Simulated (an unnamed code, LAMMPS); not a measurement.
# Molecular dynamics of glassy 74TiO2-26ZrO2 (mol %) (105 atoms), part 3 of 3

Aim: follow glassy 74TiO2-26ZrO2 (mol %) (105 atoms) for a short time with forces from DFT, then look at structure and electrons in the last frame.

unnamed code; Kohn-Sham DFT, r2SCAN, PAW (set soft_2), plane waves.

The cell: 26 Ti, 9 Zr and 70 O. The quench rate of 50 K/ps far exceeds what a furnace or splat quench reaches. The starting topology of bonds comes from the classical model. Only the Γ point is sampled, in a cell whose shortest periodic width is 11 Å.

So far, density (g/cm³): step 4 (local order late in the run) 3.89.

### 5. Single point at the last frame (continued)

Electrostatic potential energy in the ac plane at fractional y = 0.253, with atoms of Ti and Zr and O within 0.2 Å of it. With pseudopotentials it is smooth inside the atoms' cores, unlike the true potential.

Ten even steps from '_' (-35 eV) to '@' (13 eV), each cell a mean:
```
@@@@@@@@@@@@@@##::__--####**##%%%%%%##==..__--**%%@@@@%%%%%%%%
@@@@@@@@@@%%@@@@####%%%%%%%%%%%%%%%%##--____::**%%@@@@@@@@@@@@
@@@@@@@@@@%%@@@@@@@@@@@@@@@@##::..==##**----++##%%@@@@@@@@@@@@
@@@@@@@@@@@@@@@@@@@@@@@@@@@@++____::##%%####%%##**##@@@@@@@@@@
@@@@@@@@@@@@@@@@@@@@@@@@@@%%%%==--**@@@@@@@@%%--__::##@@@@@@@@
%%%%@@@@@@%%%%####@@@@%%##****##%%@@@@@@@@@@@@++..--%%@@@@@@@@
::..==%%%%##**##%%@@@@##++::::==##@@@@@@@@@@%%%%##%%@@@@@@@@##
____::##**====**%%%%%%##==::..--##%%%%%%%%##++--==**%%@@@@@@**
**++##%%##++++**%%@@@@%%**====**%%**--==##++..____::**%%@@@@@@
@@@@@@@@%%%%%%%%@@@@@@@@%%%%%%%%@@%%++++##==..____::**%%@@@@@@
@@@@@@@@@@@@@@@@@@@@@@@@@@@@@@@@@@@@@@@@@@##==::--++%%@@@@@@@@
@@@@@@@@@@@@@@@@@@@@@@%%%%@@@@@@@@@@@@@@@@%%**++##%%%%@@@@@@@@
@@@@@@@@@@@@@@@@@@%%%%##%%%%@@@@@@@@@@@@@@++____--%%%%%%%%@@@@
%%@@@@@@@@@@@@@@@@%%##**##%%@@@@@@@@@@@@@@++____--%%######%%@@
::==%%@@@@@@@@@@@@%%%%####%%##++##@@@@@@@@%%****##%%##**##%%++
__::##@@@@@@@@%%##%%%%%%%%%%--__::**##****##%%@@@@%%####%%%%--
**##@@@@@@@@**..__--@@@@@@@@**--==++--....--##%%@@@@%%%%%%@@%%
@@@@@@@@@@@@++____::%%@@@@@@@@%%##==..____::**%%@@@@@@@@@@@@@@
@@@@@@@@@@@@%%**++##@@@@@@@@@@@@%%++::__..--##%%%%%%@@%%%%%%%%
%%@@@@@@@@@@@@@@@@@@@@@@@@@@@@@@@@##**++++##%%@@@@%%%%**++++**
++%%@@@@@@@@@@@@@@@@@@@@@@@@@@%%==::==%%%%@@@@@@@@%%**::____..
--##@@@@@@@@@@@@@@@@@@@@@@%%@@**____..##@@@@@@@@@@%%==________
++%%@@@@@@@@@@@@%%%%%%%%%%##%%##==::==%%%%%%%%@@@@%%**..______
##%%@@@@@@@@@@%%--..==####**##%%%%%%%%##**++##%%%%%%##**====++
```
Columns run along a (11.1 Å; values clipped at the 3rd and 97th percentile), rows up along c (11.1 Å). Atoms in or near the plane, at fractional coordinates: Ti at (0.63, 0.26), Ti at (0.76, 0.61), Zr at (0.93, 0.09), O at (0.74, 0.45), O at (0.52, 0.85), O at (0.26, 0.28), O at (0.03, 0.69), O at (0.55, 0.10).

Mean intrinsic-atomic-orbital charges: O -0.72, Ti +1.40, Zr +1.53 e. The largest share in the top eV of filled states is O p (93 % of the projected weight), and in the lowest eV of empty states Ti d (84 % of the projected weight).

The surroundings of Zr32, one of the 9 Zr atoms, nearest first, numbered as they follow in the input and with coordinates relative to it.

```csv
atom,x,y,z,distance (Å),bonds,intrinsic-atomic-orbital charge (e),Fx,Fy,Fz (eV/Å)
Zr32,0.00,0.00,0.00,0.00,7,1.55,1.40,0.98,0.44
O55,-0.74,0.36,-1.81,1.99,3,-0.70,0.21,-1.59,0.14
O91,-1.63,-1.03,0.53,1.99,2,-0.65,1.55,0.38,-0.75
O94,1.96,-0.75,0.10,2.10,3,-0.73,1.55,0.11,0.80
O101,-0.95,1.94,0.21,2.17,2,-0.66,1.70,-1.10,-0.23
O38,0.96,0.67,1.89,2.22,3,-0.73,0.48,-0.54,-1.28
O46,0.43,-1.94,-1.47,2.47,4,-0.76,-0.81,1.27,-0.44
O61,1.77,1.59,-0.70,2.48,3,-0.67,0.03,-0.11,0.82
Ti4,3.02,0.57,0.92,3.20,7,1.45,-1.70,1.43,0.35
Ti23,-0.81,-1.26,-2.98,3.34,5,1.39,1.07,1.21,0.08
O56,2.52,-0.35,-2.48,3.55,2,-0.63,0.15,-0.23,0.21
Ti21,-2.69,-1.59,1.77,3.59,4,1.38,0.63,-0.25,1.37
Ti26,0.30,-3.53,-0.64,3.60,5,1.38,-1.57,-1.81,0.52
Ti13,-2.48,2.57,0.52,3.61,5,1.37,-3.70,3.25,0.40
Ti6,2.70,-1.91,-1.61,3.68,6,1.37,-0.74,-0.82,0.04
Zr31,-1.86,1.71,-2.73,3.71,6,1.53,-0.85,1.24,-0.60
Ti9,1.44,3.15,-1.33,3.72,4,1.40,-0.92,0.03,0.10
```

The column of bonds counts only the pairs O-Ti within 2.64 Å, O-Zr within 2.82 Å; other neighbours, such as metal atoms beside each other in a compound, aren't counted, and periodic images can show an atom twice.

### 6. Summary of results

```
mean temperature, second half                                : 615 K
temperature swing, second half                               : 21.53 K
slope of the conserved energy against time, by least squares : 0.0972 meV/atom/ps
free energy per atom                                         : -1360.1970 eV/atom
pressure                                                     : -1.321 GPa
r.m.s. force component                                       : 0.9822 eV/Å
gap (highest filled to lowest empty level)             : 2.468 eV
wall time of the 2 DFT runs                                  : 41 min
```

What this shows: Over the second half of 68 fs the temperature averages 615 K with swings of 22 K r.m.s. The conserved energy stays within 0.072 meV/atom, peak to peak. The mean temperature of 615 K lies well off the 900 K of the input, so the thermostat hasn't yet brought the run to equilibrium. The count of bonds goes from 182 in the first frame to 185 in the last, by one set of cutoffs: 3 pairs passed out of them and 6 came within. The run spans 0.07 ps, too short for its means to be equilibrium values. With the cutoffs above, 56 % of O atoms have 3, 50 % of Ti atoms have 5 and 67 % of Zr atoms have 6 bonded neighbours. Between filled and empty levels lie 2.47 eV (at Γ alone); a semilocal functional tends to put such gaps too low. In a disordered cell it changes from sample to sample, and tail or defect levels can set it.

**Limits.** The network of bonds at the start is that of the classical potential that made the cell; in DFT 3 of its 182 bonded pairs passed out of the cutoffs and 6 came within them. The pressure of a single frame lacks the kinetic term, about 0.66 GPa here.

Measured cost of this study's runs, whether or not they are used above (Zr9Ti26O70, 105 atoms), on shared hosts:

| program | run | level | k-mesh | cutoff | hardware | wall time |
| --- | --- | --- | --- | --- | --- | --- |
| unnamed code | dynamics of 68 steps | r2SCAN | 1×1×1 | 500 eV | 4 threads of Arm Neoverse V2 | 39 min |
| unnamed code | SCF and DOS | r2SCAN | 1×1×1 | 500 eV | 4 threads of Arm Neoverse V2 | 88 s |

[Logs are printed without paths, hosts, clocks, repeated set-up lines and the standing remarks that a program may print on its own settings, such as how far it seeks lower states.]

[Hosts, paths, dates, database ids (printed as entryN), source tags and the programs' standing remarks are cut or masked in the printed files.]
